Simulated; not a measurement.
# From PBEsol to G0W0: WTe2/WTe2/WTe2 (multilayer of trigonal-prismatic sheets)

Wanted: the gap of WTe2/WTe2/WTe2 (multilayer of trigonal-prismatic sheets) with a many-body correction, and the time that it takes.

Program: an electronic-structure code. Level of theory: PBEsol, then G0W0 on it, plane waves, PAW. Results are calculated unless marked as measured.

## Step 1: The starting structure

The cell holds 9 atoms: 3 W and 6 Te. Cell: a = 3.441 Å, b = 3.441 Å, c = 57.300 Å, α = 90.0°, β = 90.0°, γ = 120.0°. Regions: layer 1 (WTe2), 3 atoms (1 W and 2 Te); layer 2 (WTe2), 3 atoms (1 W and 2 Te); layer 3 (WTe2), 3 atoms (1 W and 2 Te). Vacuum lies along c.

Coordinates:

```cif
data_structure
_symmetry_space_group_name_H-M 'P 1'
_symmetry_Int_Tables_number 1
_cell_length_a 3.4406
_cell_length_b 3.4406
_cell_length_c 57.3000
_cell_angle_alpha 90.000
_cell_angle_beta 90.000
_cell_angle_gamma 120.000
_cell_volume 587.41
loop_
_atom_site_label
_atom_site_type_symbol
_atom_site_fract_x
_atom_site_fract_y
_atom_site_fract_z
_atom_site_occupancy
W1 W 0.33333 0.66667 0.38321 1
Te2 Te 0.66667 0.33333 0.41512 1
Te3 Te 0.66667 0.33333 0.35136 1
W4 W 0.66667 0.33333 0.50000 1
Te5 Te 0.33333 0.66667 0.53184 1
Te6 Te 0.33333 0.66667 0.46816 1
W7 W 0.33333 0.66667 0.61679 1
Te8 Te 0.66667 0.33333 0.64864 1
Te9 Te 0.66667 0.33333 0.58488 1
```

The structure was relaxed with PBEsol-D3(BJ). The runs that relaxed it are not among those shown. Spin-orbit coupling is left out unless a step names it. The default PAW set here is soft_2. Its files were made with PBE. The Coulomb interaction is cut off across the vacuum.

## Step 2: Bands along the symmetry lines

Levels along a band path and on the mesh show where this functional puts the band edges.

This step: DFT, PBEsol, plane waves, PAW.

The input, input.yaml:

```yaml
crystal:
  lattice:
    - [3.4405640781, 0.0, 0.0]
    - [-1.720282039, 2.979615895, 0.0]
    - [0.0, 0.0, 57.3]
  atoms:
    - { symbol: W, position: [0.3333333333, 0.6666666667, 0.3832128411] }
    - { symbol: Te, position: [0.6666666667, 0.3333333333, 0.4151189316] }
    - { symbol: Te, position: [0.6666666667, 0.3333333333, 0.3513639983] }
    - { symbol: W, position: [0.6666666667, 0.3333333333, 0.5] }
    - { symbol: Te, position: [0.3333333333, 0.6666666667, 0.5318395953] }
    - { symbol: Te, position: [0.3333333333, 0.6666666667, 0.4681604047] }
    - { symbol: W, position: [0.3333333333, 0.6666666667, 0.6167871589] }
    - { symbol: Te, position: [0.6666666667, 0.3333333333, 0.6486360017] }
    - { symbol: Te, position: [0.6666666667, 0.3333333333, 0.5848810684] }
  periodic: [true, true, false]
kpoints:
  mp_grid: { grid: [6, 6, 1] }
  band_path:
    path:
      - [0, 0, 0]
      - [0.5, 0, 0]
      - [0.3333333333333, 0.3333333333333, 0]
      - [0, 0, 0]
    npoints: 10
hamiltonian:
  xc: pbesol
scf:
  occupations: { method: fermi_dirac, width: 0.02 }
  n_extra_bands: 7
output:
  eigenvalues: true
  write_density: true
  write_potential: true
  elf: true
  volumetric_format: npy
```

On the command line:

```bash
$ dft run input.yaml --threads 3 --pin off --max-ram 92160MiB --backend cuda --events-out ev --progress --plain --runs-dir out --devices 1 --max-vram 13GiB
```

Numbers of over 12 decimals in the logs are rounded to 6 here.

Output:

```text
scf.n_extra_bands = 7 over 69 filled bands (N_el = 138.0): the run solves 76 bands
GPUs: using 1 of 1 available (devices: 1).
Engine: dft, x86_64-unknown-linux-gnu
Pseudopotentials: kind: paw
Pseudopotential: W, paw, valence charge 14, recommended cutoff 420 eV (normal), W.paw
Pseudopotential: Te, paw, valence charge 16, recommended cutoff 420 eV (normal), Te.paw
Functional definition: PBEsol
  exchange = pbesol_x
  correlation = pbesol_c
device memory: the entry about to start is reckoned to put 6.7 GiB on a device that reports 50.7 GiB free (of which the cap on the GPU budget leaves the run 13.0 GiB)
GPU FFT provider: cuFFT
GPU libraries: cuBLAS 13.8.2, cuFFT 12.4.0, cuSOLVER 12.3.4
Crystal: 9 atoms, lattice volume = 587.414 Å³
Basis set: ecut = 420 eV, 11435 PW (Γ)
Bands: 76, of which v1, the nominal top of the filled ones, is band 69 counted from 1 (68 counted from 0)
Symmetry: 12 space group operations
Space group: P-6m2 (ITA 187), of the structure as read, at distance tolerance 8.4e-5 Å
k-points: 7 of 36 (time reversal used)
Non-local potential: W, projectors of the file, l = 0: 3, l = 1: 2, l = 2: 2, l = 3: 1
Non-local potential: Te, projectors of the file, l = 0: 2, l = 1: 2, l = 2: 2, l = 3: 2
PAW form: soft (Blöchl's): semilocal exchange-correlation on the pseudo side does not see the compensation charge
PAW frozen core: W, regenerated for the run's functional, and the local potential with it (the file was generated under x = pbe(κ = 0.804, μ = 0.219515), c = pbe(β = 0.066725))
PAW frozen core: Te, regenerated for the run's functional, and the local potential with it (the file was generated under x = pbe(κ = 0.804, μ = 0.219515), c = pbe(β = 0.066725))
PAW one-centre angular grid: W, 590 points (default); XC on 64 Gauss nodes
PAW one-centre angular grid: Te, 590 points (default); XC on 64 Gauss nodes
Initial density: superposition of atomic densities (neutral atoms: chi_scale 0, normalization atom), corrected by the library's trained network
Initial wavefunctions: pseudopotential atomic-orbital guess
GPU buffer pool allocated for 221184 grid points (all kernels)
GPU transforms: local potential and band sums: pruned to the plane-wave sphere, on 24×24×384
Functional: x = pbesol(κ = 0.804, μ = 0.123457), c = pbesol(β = 0.046)
SCF iter   1: F=—  HF=-72179.351382 eV  |F-HF|=—  |Δ(HF+E_count)|=         —  Δρ=2.93e-3  dr2=7.16e-2  ethr=1.77e-3  ⟨swp⟩=12.1  Hψ=3167  notcnv=0
preconditioner: auto → Resta (q_TF=auto, 2.143 Å⁻¹)  ε∞=3.7  [insulator: Δε(μ)=0.787 eV  Ē_g=6.860 eV  σ=0.020 eV  W_gap=1.00  n_scr=80 (ndim 8)  ℏωp=11.3 eV  f_vac=0.636  D(μ)=0.00/eV (n_scr^D=0)  ε∞_Penn≈3.7  vacuum switching on, ρ_ref=3.4e-3 e/Å³]
SCF iter   2: F=—  HF=-72179.352646 eV  |F-HF|=—  |Δ(HF+E_count)|=   1.26e-3  Δρ=1.70e-3  dr2=8.01e-2  ethr=5.19e-5  ⟨swp⟩=4.9  Hψ=1361  notcnv=0  defer=10
SCF iter   3: F=—  HF=-72179.351298 eV  |F-HF|=—  |Δ(HF+E_count)|=   1.35e-3  Δρ=1.13e-3  dr2=1.65e-2  ethr=5.19e-5  ⟨swp⟩=4.9  Hψ=828  notcnv=0  defer=10
SCF iter   4: F=—  HF=-72179.351576 eV  |F-HF|=—  |Δ(HF+E_count)|=   2.77e-4  Δρ=4.65e-4  dr2=3.47e-3  ethr=1.20e-5  ⟨swp⟩=3.1  Hψ=828  notcnv=0  defer=10
SCF iter   5: F=—  HF=-72179.351811 eV  |F-HF|=—  |Δ(HF+E_count)|=   2.35e-4  Δρ=1.54e-4  dr2=4.49e-4  ethr=2.51e-6  ⟨swp⟩=3.0  Hψ=832  notcnv=0  defer=10
SCF iter   6: F=—  HF=-72179.352440 eV  |F-HF|=—  |Δ(HF+E_count)|=   6.29e-4  Δρ=4.21e-5  dr2=3.28e-5  ethr=3.26e-7  ⟨swp⟩=3.0  Hψ=835  notcnv=0  defer=10
SCF iter   7: F=—  HF=-72179.352816 eV  |F-HF|=—  |Δ(HF+E_count)|=   3.77e-4  Δρ=2.94e-5  dr2=2.08e-5  ethr=2.38e-8  ⟨swp⟩=3.9  Hψ=1041  notcnv=0  defer=10
SCF iter   8: F=—  HF=-72179.352817 eV  |F-HF|=—  |Δ(HF+E_count)|=   1.10e-6  Δρ=1.56e-5  dr2=3.03e-6  ethr=1.50e-8  ⟨swp⟩=2.9  Hψ=808  notcnv=0  defer=10
SCF iter   9: F=—  HF=-72179.352819 eV  |F-HF|=—  |Δ(HF+E_count)|=   1.21e-6  Δρ=4.65e-6  dr2=2.62e-7  ethr=2.20e-9  ⟨swp⟩=3.0  Hψ=895  notcnv=0  defer=10
SCF iter  10: F=-72179.352819 eV  HF=-72179.352819 eV  |F-HF|=1.72e-8  |Δ(HF+E_count)|=   1.51e-7  Δρ=1.47e-6  dr2=3.76e-8  ethr=7.25e-11  ⟨swp⟩=15.1  Hψ=2238  notcnv=0
SCF 1 converged in 10 iterations: F = -72179.352819 eV  dr2 = 3.76e-8
  greatest PAW one-centre occupation: 1.000 electrons in one spin orbital (limit 2), on the W atom at site 6 (counted from 0), in its partial waves of l = 0
device memory: the entry about to start is reckoned to put 4.9 GiB on a device that reports 59.4 GiB free (of which the cap on the GPU budget leaves the run 13.0 GiB)
NSCF: frozen V_eff on 31 k-points
WARN: The output density's exchange-correlation potential varies sharply where the density is thin. Do not read a vacuum level from v_tot or v_xc, or from such a field of the output density. On a cell that repeats whose density bears no net charge and no dipole along the vacuum's axis use v_es (v_loc + v_h of the components); under efield.dipole_correction with no amplitude use v_es + v_field, which holds any externa [...]
SCF converged after 10 iterations
Free energy (F): -72179.352819 eV
Harris-Foulkes:  -72179.352819 eV  (|F-HF|=1.72e-8)
Internal energy: -72179.352819 eV  (E = F + TS)
E sigma→0 (E₀):  -72179.352819 eV
Fermi energy:    -4.122822 eV
--- Per-component energies (eV) ---
  E_band       = -4224.065774
  E_kinetic    = 2452.671393
  E_local      = -1313165.838159  (includes V_loc(G=0)·N_el)
  E_nonlocal   = -1832.032942
  E_hartree    = 656170.180222
  E_xc         = -1542.413368
  E_vxc        = -1349.761406  (∫ρ·V_xc dr)
  E_paw        = -52820.973612  (= ΣΔE_a)
  E_vpaw       = -2669.488344  (= ΣTr[D̂ρ^β])
  E_aug_tail   = -0.001314  (compensation charges beyond the density's cutoff)
  E_ewald      = 638556.140693
  E_core_change = 2.914268  (= ΣΔE_core)
  E_smearing   = -0.000000  (= −TS)
  E_closure    = -0.000000  (closes the sum)
  Σ components = -72179.352819   (vs F -72179.352819, Δ=0.00e0)
--- Band table (eV; the first three rows and the last of 7) ---
  k-point 0: bands = [... 65 lower, -5.4317, -5.4317, -4.6018, -4.5168, -1.4399 (-1.4399°), -1.4399 (-1.4399°), -1.3866, -1.3866, ... 3 higher]
  k-point 1: bands = [... 65 lower, -5.6364, -5.6108, -5.0764, -4.9816, -2.6034, -2.4963, -2.3328, -2.1449, ... 3 higher]
  k-point 2: bands = [... 65 lower, -5.8769, -5.4491, -5.3137, -5.2237, -3.2019, -2.9996, -2.7450, -2.7407, ... 3 higher]
  k-point 6: bands = [... 65 lower, -6.6042, -4.9592, -4.7834, -4.5813, -3.3909, -3.3309, -3.3190, -3.3181, ... 3 higher]
  ° read free of the cell's end (the report's vacuum.weakly_bound_levels)
```

It took 8.5 s on 1 × NVIDIA H100 80GB HBM3 (shared by 6 runs) with 3 threads of AMD EPYC 7R13 (Zen 3), shared host; peak memory 1.1 GiB.

In the SCF lines HF is the Harris–Foulkes energy and dr2 the Hartree energy of the density residual, in eV; the loop may stop once dr2 is under the threshold and the program's other checks hold. Hψ counts applications of the Hamiltonian.

This step gave:

```
filled bands                    : 69
gap                             : 0.7238 eV
valence top at                  : Γ
conduction bottom at            : k = (0.200, 0.200, 0.000)
least direct gap                : 1.190 eV
cell height                     : 57.3 Å
thickness between outer atoms   : 17.03 Å
ionisation potential (top face) : 4.517 eV
electron affinity (top face)    : 3.793 eV
```

Over mesh and path the gap is 0.724 eV, from k = Γ to k = (0.200, 0.200, 0.000). The least direct gap found is 1.190 eV, at k = (0.333, 0.333, 0.000). On the 6×6×1 mesh alone the same run gives 0.822 eV, so that mesh misses an edge of PBEsol: 0.822 − 0.724 = +0.098 eV. The program's warnings for this run: xc potential rough in thin density.

The electronic bands at the labelled points (eV, zero at the top of the highest nominally filled band):

| point | band 66 | band 67 | band 68 | band 69 | band 70 | band 71 | band 72 | band 73 |
| --- | --- | --- | --- | --- | --- | --- | --- | --- |
| Γ | -0.91 | -0.91 | -0.09 | 0.00 | 3.08 | 3.08 | 3.13 | 3.13 |
| halfway | -1.16 | -1.14 | -1.12 | -1.08 | 1.31 | 1.52 | 1.80 | 2.02 |
| M | -1.28 | -0.73 | -0.50 | -0.32 | 1.79 | 1.83 | 1.86 | 1.88 |
| halfway | -1.96 | -0.75 | -0.52 | -0.35 | 1.60 | 1.68 | 1.74 | 1.80 |
| K | -2.09 | -0.44 | -0.27 | -0.06 | 1.13 | 1.19 | 1.20 | 1.20 |
| halfway | -1.20 | -0.87 | -0.74 | -0.66 | 0.82 | 1.13 | 1.49 | 1.84 |
| Γ | -0.91 | -0.91 | -0.09 | 0.00 | 3.08 | 3.08 | 3.13 | 3.13 |

Electrostatic potential energy in the ca plane at fractional y = 0.333, with atoms of Te and W within 0.2 Å of it. With pseudopotentials it is smooth inside the atoms' cores, unlike the true potential.

Ten even steps from '0' (-27 eV) to '9' (9 eV), each cell a mean:
```
77777777777777776521014555542002466665555310
77777777777777776238722566522783256766664000
77777777777777765179971566516997156777663000
77777777777777775159951566515996156776663000
77777777777777776313303566531331366666664100
77777777777777776642245544554224567665455432
77777777777777777666665433456666676653235666
77777777777777777766665422456666676642125666
77777777777777777655555444455555666654345555
```
Columns run along c (16.0 Å, from fractional 0.23 to 0.51 of the cell; values clipped at the 3rd and 97th percentile), rows up along a (3.4 Å). Atoms in or near the plane, at fractional coordinates: Te at (0.42, 0.67), Te at (0.35, 0.67), W at (0.50, 0.67).

ELF in the ca plane at fractional y = 0.333, with atoms of Te and W within 0.2 Å of it. It is the smooth field of the valence electrons, not physical close to the nuclei.

Ten even steps from '0' (0.00) to '9' (0.84), each cell a mean:
```
00000000000002478865566422466556751245664345
00000000000014799741135533553114772012443577
00000000000025899720014422442002684001233651
00000000000025899730024432442003683001333674
00000000000013689864356533565346762124553367
00000000000001257776666322366666631356665322
00000000000000001334443222234443212576556533
00000000000000000122332223223322102676556544
00000000000000124565664222246655411466666432
```
Columns run along c (16.0 Å, from fractional 0.23 to 0.51 of the cell), rows up along a (3.4 Å). Atoms in or near the plane, at fractional coordinates: Te at (0.42, 0.67), Te at (0.35, 0.67), W at (0.50, 0.67).

(Part 1 of 3 ends here.)

[Paths, hosts, dates, memory and timing lines, banners, echoed tables and standing remarks are left out of the program output.]

[Logs are printed without paths, hosts, clocks, repeated set-up lines and the standing remarks that a program may print on its own settings, such as how far it seeks lower states.]

[Runs of the session that timed out or met a known fault of the program may be left out.]

[Cells called generated may have been cut or substituted from an entry of the Crystallography Open Database or the Materials Project.]

[Hosts, paths, dates, database ids (printed as entryN), source tags and the programs' standing remarks are cut or masked in the printed files.]
